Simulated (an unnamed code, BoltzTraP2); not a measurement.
# MgSnS2 (invented, CuAu-ordered zincblende type): band edges, effective masses and transport, part 2 of 3

How do electrons and holes move in MgSnS2 (invented, CuAu-ordered zincblende type)? Find the band edges, their curvature and the transport coefficients against doping.

unnamed code; DFT LDA, scalar-relativistic, plane waves, PAW.

So far, gap on the ground-state mesh (eV): step 3 (rough relaxation) 0.0756; step 4 (k-mesh 8×8×6, smearing width 0.01 eV, other force threshold) 0.225. The relaxed cell has a = 4.124, c = 6.258 Å (conventional setting).

**6. Bands over the whole zone**

Transport needs the bands over the whole zone. They are solved at fixed density on 14×14×10 points, with empty bands.

input.yaml reads:

```yaml
crystal:
  lattice:
    - [4.1242587414, 0.0, 0.0]
    - [0.0, 4.1242587414, 0.0]
    - [0.0, 0.0, 6.2576563904]
  atoms:
    - { symbol: Mg, position: [0.0, 0.0, 0.0] }
    - { symbol: Sn, position: [0.5, 0.5, 0.5] }
    - { symbol: S, position: [0.0, 0.5, 0.2096051207] }
    - { symbol: S, position: [0.5, 0.0, 0.7903948793] }
kpoints:
  mp_grid: { grid: [8, 8, 6] }
  band_path:
    path:
      - [[0.0, 0.0, 0.0], [0.0, 0.5, 0.0], [0.5, 0.5, 0.0], [0.0, 0.0, 0.0], [0.0, 0.0, 0.5], [0.0, 0.5, 0.5], [0.5, 0.5, 0.5], [0.0, 0.0, 0.5]]
      - [[0.0, 0.5, 0.0], [0.0, 0.5, 0.5]]
      - [[0.5, 0.5, 0.0], [0.5, 0.5, 0.5]]
    npoints: 8
hamiltonian:
  xc: lda
scf:
  occupations: { method: gaussian, width: 0.01 }
  n_extra_bands: 10
output:
  eigenvalues: true
  boltztrap: { nscf_kmesh: [14, 14, 10] }
checkpoint:
  read: start.run
  write: ck
  compress: false
  write_wavefunctions: false
  write_every: 100000
```

Launch:

```bash
$ dft run input.yaml --threads 2 --pin off --max-ram 5120MiB --backend cpu --events-out ev --progress --plain --runs-dir out
```

Numbers of over 12 decimals in the logs are rounded to 6 here.

What it wrote:

```text
[...]
Crystal: 4 atoms, lattice volume = 106.440 Å³
Basis set: ecut = 420 eV, 2077 PW (Γ)
Bands: 28, of which v1, the nominal top of the filled ones, is band 18 counted from 1 (17 counted from 0)
Symmetry: 8 space group operations
[...]
k-points: 60 of 384 (time reversal used)
[...]
Stability of the state it starts from, as read at its close in the unpolarized treatment: not read negative (Ritz values of 1 − χ₀K, real part plus size of imaginary part, from 1.0 to 1.3, by its mixing steps under the symmetry group of the SCF that read it)
[...]
SCF iter   3: F=-9522.988594 eV  HF=-9522.988594 eV  |F-HF|=4.18e-11  |Δ(HF+E_count)|=  4.00e-11  Δρ=1.79e-7  dr2=3.95e-11  ethr=1.00e-12  ⟨swp⟩=1.0  Hψ=3600  notcnv=0
SCF 1 converged in 3 iterations: F = -9522.988594 eV  dr2 = 3.95e-11
[...]
NSCF: frozen V_eff on 75 k-points
[...]
SCF converged after 3 iterations
Free energy (F): -9522.988594 eV
[...]
Internal energy: -9522.988594 eV  (E = F + TS)
E sigma→0 (E₀):  -9522.988594 eV
Fermi energy:    5.702142 eV
[...]
--- Band table (eV; the first three rows and the last of 60) ---
  k-point 0: bands = [... 14 lower, 2.7389, 3.3584, 3.3584, 3.4915, 6.6012, 7.9178, 8.1904, 8.1904, ... 6 higher]
  k-point 1: bands = [... 14 lower, 2.2757, 3.2561, 3.2561, 4.0165, 6.6248, 7.9912, 8.3119, 8.3119, ... 6 higher]
  k-point 2: bands = [... 14 lower, 2.4174, 3.0048, 3.0048, 4.7610, 6.5188, 8.1650, 8.5696, 8.5696, ... 6 higher]
  k-point 59: bands = [... 14 lower, 1.5873, 1.5873, 1.9021, 5.5896, 7.2431, 7.2431, 9.2620, 9.4292, ... 6 higher]
```

It took 9.5 s on 2 threads of AMD EPYC 9R45, shared host; peak memory 0.59 GiB; 19 s of CPU time.

Electronic bands along the path, in eV, zero at the Fermi level of the run; v1 is the highest filled band, c1 the lowest empty one:

```csv
point,v4,v3,v2,v1,c1,c2,c3,c4
Γ,-2.96,-2.34,-2.34,-2.21,0.90,2.22,2.49,2.49
halfway,-3.29,-3.28,-2.42,-0.86,1.23,2.12,2.71,3.41
X,-4.19,-2.81,-2.74,-0.33,1.58,2.24,2.96,3.37
halfway,-4.03,-3.59,-3.37,-0.72,0.84,1.14,3.74,3.91
M,-3.86,-3.86,-3.49,-1.49,0.11,0.11,2.96,5.03
halfway,-4.09,-3.31,-3.11,-0.58,0.98,1.76,3.41,4.64
Γ,-2.96,-2.34,-2.34,-2.21,0.90,2.22,2.49,2.49
halfway,-3.38,-2.56,-2.56,-1.31,0.91,2.37,2.74,2.74
Z,-3.08,-2.94,-2.94,-0.50,0.59,2.57,3.01,3.01
halfway,-3.28,-2.95,-2.82,-0.97,1.49,2.02,2.78,3.26
R,-3.03,-2.80,-2.70,-1.82,0.78,2.52,2.95,3.61
halfway,-3.78,-3.45,-3.17,-0.68,1.27,1.60,3.61,4.08
A,-4.12,-4.12,-3.80,-0.11,1.54,1.54,3.56,3.73
halfway,-3.94,-3.24,-2.83,-0.67,1.36,2.13,3.08,4.30
Z,-3.08,-2.94,-2.94,-0.50,0.59,2.57,3.01,3.01
jump to X,-4.19,-2.81,-2.74,-0.33,1.58,2.24,2.96,3.37
halfway,-3.52,-2.80,-2.72,-1.01,1.19,2.62,2.72,3.43
R,-3.03,-2.80,-2.70,-1.82,0.78,2.52,2.95,3.61
jump to M,-3.86,-3.86,-3.49,-1.49,0.11,0.11,2.96,5.03
halfway,-3.99,-3.99,-3.64,-0.81,0.69,0.69,3.46,4.31
A,-4.12,-4.12,-3.80,-0.11,1.54,1.54,3.56,3.73
```

On this path the gap is indirect, 0.23 eV, with the valence top at A and the conduction bottom at M. The least direct gap is 1.09 eV.

**7. Search between mesh points**

An extremum need not lie on a mesh point. Small steps around each candidate give slope and curvature, and a Newton step moves towards the true extremum.

input.yaml, the sections that differ from step 6:

```yaml
kpoints:
  mp_grid: { grid: [8, 8, 6] }
output:
  eigenvalues: true
  eigenstates:
    kpoints:
      - [0.071428571, -0.5, 0.0]
      - [0.104382272, -0.5, 0.0]
      - [0.071428571, -0.467046299, 0.0]
      - [0.071428571, -0.5, 0.05]
      - [0.094730357, -0.476698215, 0.0]
      - [0.094730357, -0.523301785, 0.0]
      - [0.094730357, -0.5, 0.035355339]
      - [0.094730357, -0.5, -0.035355339]
      - [0.071428571, -0.476698215, 0.035355339]
      - [0.071428571, -0.476698215, -0.035355339]
      - [0.038474871, -0.5, 0.0]
      - [0.071428571, -0.532953701, 0.0]
      - [0.071428571, -0.5, -0.05]
      - [0.048126786, -0.523301785, 0.0]
      - [0.048126786, -0.476698215, 0.0]
      - [0.048126786, -0.5, -0.035355339]
      - [0.048126786, -0.5, 0.035355339]
      - [0.071428571, -0.523301785, -0.035355339]
      - [0.071428571, -0.523301785, 0.035355339]
# crystal, hamiltonian, scf, checkpoint: as in step 6
```

What it wrote:

```text
[...]
Crystal: 4 atoms, lattice volume = 106.440 Å³
Basis set: ecut = 420 eV, 2077 PW (Γ)
Bands: 28, of which v1, the nominal top of the filled ones, is band 18 counted from 1 (17 counted from 0)
Symmetry: 8 space group operations
[...]
k-points: 60 of 384 (time reversal used)
[...]
SCF iter   3: F=-9522.988594 eV  HF=-9522.988594 eV  |F-HF|=4.18e-11  |Δ(HF+E_count)|=  4.00e-11  Δρ=1.79e-7  dr2=3.95e-11  ethr=1.00e-12  ⟨swp⟩=1.0  Hψ=3600  notcnv=0
SCF 1 converged in 3 iterations: F = -9522.988594 eV  dr2 = 3.95e-11
[...]
SCF converged after 3 iterations
Free energy (F): -9522.988594 eV
[...]
Internal energy: -9522.988594 eV  (E = F + TS)
E sigma→0 (E₀):  -9522.988594 eV
Fermi energy:    5.702142 eV
[...]
--- Band table (eV; the first three rows and the last of 60) ---
  k-point 0: bands = [... 14 lower, 2.7389, 3.3584, 3.3584, 3.4915, 6.6012, 7.9178, 8.1904, 8.1904, ... 6 higher]
  k-point 1: bands = [... 14 lower, 2.2757, 3.2561, 3.2561, 4.0165, 6.6248, 7.9912, 8.3119, 8.3119, ... 6 higher]
  k-point 2: bands = [... 14 lower, 2.4174, 3.0048, 3.0048, 4.7610, 6.5188, 8.1650, 8.5696, 8.5696, ... 6 higher]
  k-point 59: bands = [... 14 lower, 1.5873, 1.5873, 1.9021, 5.5896, 7.2431, 7.2431, 9.2620, 9.4292, ... 6 higher]
```

It took 2.7 s on 2 threads; peak memory 0.45 GiB.

**8. Locating the extrema**

input.yaml, the sections that differ from step 7:

```yaml
output:
  eigenvalues: true
  eigenstates:
    kpoints:
      - [0.058445683, -0.5, 0.0]
      - [0.06943025, -0.5, 0.0]
      - [0.058445683, -0.489015433, 0.0]
      - [0.058445683, -0.5, 0.016666667]
      - [0.066212945, -0.492232738, 0.0]
      - [0.066212945, -0.507767262, 0.0]
      - [0.066212945, -0.5, 0.011785113]
      - [0.066212945, -0.5, -0.011785113]
      - [0.058445683, -0.492232738, 0.011785113]
      - [0.058445683, -0.492232738, -0.011785113]
      - [0.047461116, -0.5, 0.0]
      - [0.058445683, -0.510984567, 0.0]
      - [0.058445683, -0.5, -0.016666667]
      - [0.050678421, -0.507767262, 0.0]
      - [0.050678421, -0.492232738, 0.0]
      - [0.050678421, -0.5, -0.011785113]
      - [0.050678421, -0.5, 0.011785113]
      - [0.058445683, -0.507767262, -0.011785113]
      - [0.058445683, -0.507767262, 0.011785113]
# crystal, kpoints, hamiltonian, scf, checkpoint: as in step 7
```

What it wrote:

```text
[...]
Crystal: 4 atoms, lattice volume = 106.440 Å³
Basis set: ecut = 420 eV, 2077 PW (Γ)
Bands: 28, of which v1, the nominal top of the filled ones, is band 18 counted from 1 (17 counted from 0)
Symmetry: 8 space group operations
[...]
k-points: 60 of 384 (time reversal used)
[...]
--- Band table (eV; the first three rows and the last of 60) ---
  k-point 0: bands = [... 14 lower, 2.7389, 3.3584, 3.3584, 3.4915, 6.6012, 7.9178, 8.1904, 8.1904, ... 6 higher]
  k-point 1: bands = [... 14 lower, 2.2757, 3.2561, 3.2561, 4.0165, 6.6248, 7.9912, 8.3119, 8.3119, ... 6 higher]
  k-point 2: bands = [... 14 lower, 2.4174, 3.0048, 3.0048, 4.7610, 6.5188, 8.1650, 8.5696, 8.5696, ... 6 higher]
  k-point 59: bands = [... 14 lower, 1.5873, 1.5873, 1.9021, 5.5896, 7.2431, 7.2431, 9.2620, 9.4292, ... 6 higher]
[key lines of the parts left out:]
SCF converged after 3 iterations
Free energy (F): -9522.988594 eV
Fermi energy:    5.702142 eV
```

It took 2.6 s on 2 threads; peak memory 0.45 GiB.

**9. Curvature at the band edges**

Central differences along 13 directions give the curvature at each extremum. Two step lengths are used, which the caption names.

input.yaml, the sections that differ from step 8:

```yaml
output:
  eigenvalues: true
  eigenstates:
    kpoints:
      - [-0.5, -0.5, 0.0]
      - [-0.494748831, -0.5, 0.0]
      - [-0.5, -0.494748831, 0.0]
      - [-0.5, -0.5, 0.007967496]
      - [-0.496286863, -0.496286863, 0.0]
      - [-0.496286863, -0.503713137, 0.0]
      - [-0.496286863, -0.5, 0.00563387]
      - [-0.496286863, -0.5, -0.00563387]
      [... 257 more points cut here ...]
# crystal, kpoints, hamiltonian, scf, checkpoint: as in step 8
```

What it wrote:

```text
[...]
Crystal: 4 atoms, lattice volume = 106.440 Å³
Basis set: ecut = 420 eV, 2077 PW (Γ)
Bands: 28, of which v1, the nominal top of the filled ones, is band 18 counted from 1 (17 counted from 0)
Symmetry: 8 space group operations
[...]
k-points: 60 of 384 (time reversal used)
[...]
SCF iter   3: F=-9522.988594 eV  HF=-9522.988594 eV  |F-HF|=4.18e-11  |Δ(HF+E_count)|=  4.00e-11  Δρ=1.79e-7  dr2=3.95e-11  ethr=1.00e-12  ⟨swp⟩=1.0  Hψ=3600  notcnv=0
SCF 1 converged in 3 iterations: F = -9522.988594 eV  dr2 = 3.95e-11
[...]
SCF converged after 3 iterations
Free energy (F): -9522.988594 eV
[...]
Internal energy: -9522.988594 eV  (E = F + TS)
E sigma→0 (E₀):  -9522.988594 eV
Fermi energy:    5.702142 eV
[...]
--- Band table (eV; the first three rows and the last of 60) ---
  k-point 0: bands = [... 14 lower, 2.7389, 3.3584, 3.3584, 3.4915, 6.6012, 7.9178, 8.1904, 8.1904, ... 6 higher]
  k-point 1: bands = [... 14 lower, 2.2757, 3.2561, 3.2561, 4.0165, 6.6248, 7.9912, 8.3119, 8.3119, ... 6 higher]
  k-point 2: bands = [... 14 lower, 2.4174, 3.0048, 3.0048, 4.7610, 6.5188, 8.1650, 8.5696, 8.5696, ... 6 higher]
  k-point 59: bands = [... 14 lower, 1.5873, 1.5873, 1.9021, 5.5896, 7.2431, 7.2431, 9.2620, 9.4292, ... 6 higher]
```

Wall time 9.9 s (2 threads); peak memory 0.65 GiB; 20 s of CPU time.

This step gave:

```
gap                             : 0.2255 eV
least direct gap at the extrema : 1.095 eV
```

Principal masses from central differences at 0.008 and 0.03 1/Å; none where several bands meet, where no mass tensor could be fitted or where the gap at the point is too small for a parabola. Band extrema:

```csv
band,point,k1,k2,k3,valleys in the zone,degeneracy,E - E_VBM (eV),direct gap there (eV),m1 (m_e),m2 (m_e),m3 (m_e),DOS mass of one valley (m_e),conductivity mass (m_e),non-parabolicity (1/eV)
conduction,M,-0.5,-0.5,0,1,2,0.2255,1.598,-,-,-,-,-,-
conduction,Z,0,0,-0.5,1,1,0.7034,1.095,0.274,0.283,0.283,0.28,0.28,-
conduction,R,0,-0.5,-0.5,2,1,0.891,2.603,0.447,0.626,0.677,0.574,0.565,-
valence,A,-0.5,-0.5,-0.5,1,1,0,1.653,0.253,0.859,0.859,0.571,0.477,-
valence,"(0.06,-0.5,0)",0.0573,-0.5,0,4,1,-0.2134,1.861,0.293,1.09,2.17,0.886,0.627,-
```

Cartesian directions of the cell. Directional masses, by row:

```csv
band,point,branch from the edge,offset from the edge (eV),m along 100 (m_e),m along 010 (m_e),m along 001 (m_e),m along 110 (m_e),m along 101 (m_e),m along 011 (m_e),m along 111 (m_e)
conduction,M,1,0,0.606,0.606,0.374,0.899,0.463,0.463,0.613
conduction,M,2,0,0.48,0.48,0.374,0.383,0.42,0.42,0.38
conduction,Z,1,0,0.283,0.283,0.274,0.283,0.278,0.278,0.28
conduction,R,1,0,0.678,0.627,0.448,0.651,0.538,0.522,0.564
valence,A,1,0,0.859,0.859,0.253,0.86,0.391,0.391,0.477
valence,"(0.06,-0.5,0)",1,0,2.17,1.09,0.294,1.46,0.516,0.462,0.627
```

The refined gap is 0.226 eV, within a few meV of the value on the ground-state mesh.

[end of part 2 of 3]

[Launcher and loader lines and one remark on files are left out of these logs.]

[Logs are printed without paths, hosts, clocks, repeated set-up lines and the standing remarks that a program may print on its own settings, such as how far it seeks lower states.]

[Hosts, paths, dates, database ids (printed as entryN), source tags and the programs' standing remarks are cut or masked in the printed files.]
